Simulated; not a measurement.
Consider SnSSe/SnSSe (1T multilayer).

The cell holds 6 atoms: 2 Sn, 2 S and 2 Se. Cell: a = 3.754 Å, b = 3.754 Å, c = 41.200 Å, α = 90.0°, β = 90.0°, γ = 120.0°. Regions: layer 1 (SnSSe), 3 atoms (1 Sn, 1 S and 1 Se); layer 2 (SnSSe), 3 atoms (1 Sn, 1 S and 1 Se). Vacuum lies along c.

```xyz
6
Lattice="3.7538 0.0000 0.0000 -1.8769 3.2509 0.0000 0.0000 0.0000 41.2000" Properties=species:S:1:pos:R:3
Sn    0.0000    0.0000   17.7262
S     0.0000    2.1673   19.1861
Se    1.8769    1.0836   16.1110
Sn    0.0000    0.0000   23.6289
S     0.0000    2.1673   25.0890
Se    1.8769    1.0836   22.0155
```

The structure was relaxed with PBE-D3(BJ). At the settings of the band run the largest force is still 0.10 eV/Å. The runs that relaxed it are not among those shown.

Gaps computed with an electronic-structure code without a self-energy: PBE 0.81 eV and PBE+SOC 0.68 eV.

**Question.** What gap should G0W0 on PBE give (6×6×1 mesh, 598 empty bands, screening to 65 eV, PAW set soft_1 files)?

About 1.63 eV: on its mesh the run moves the gap from 0.81 eV by +0.82 eV. Spin-orbit coupling is not in that value; its −0.13 eV at the PBE level would bring it to about 1.50 eV. Bands and cutoff are finite, so the gap is not at the basis limit. The miss can reach some tenths of an eV and take either sign; the mesh is an error of its own. The mesh in the plane is coarse for a sheet; gap and any exciton binding can still move on denser ones. The many-body steps are scalar-relativistic: spin-orbit coupling is not in them.

Run times and hardware (SnSeS, 6 atoms, k-mesh 6×6×1, cutoff 420 eV), all on 4 threads of Arm Neoverse V1, shared host:

| run | level | empty bands | screening cutoff | frequencies | wall time |
| --- | --- | --- | --- | --- | --- |
| SCF and bands | PBE | – | – | – | 17 s |
| G0W0 | PBE | 598 | 65 eV | contour deformation | 19 min |
| SCF and bands | PBE, spin-orbit | – | – | – | 62 s |

[Paths, hosts, dates, memory and timing lines, banners, echoed tables and standing remarks are left out of the program output.]

[Logs are printed without paths, hosts, clocks, repeated set-up lines and the standing remarks that a program may print on its own settings, such as how far it seeks lower states.]

[Runs of the session that timed out or met a known fault of the program may be left out.]

[Cells called generated may have been cut or substituted from an entry of the Crystallography Open Database or the Materials Project.]

[Hosts, paths, dates, database ids (printed as entryN), source tags and the programs' standing remarks are cut or masked in the printed files.]
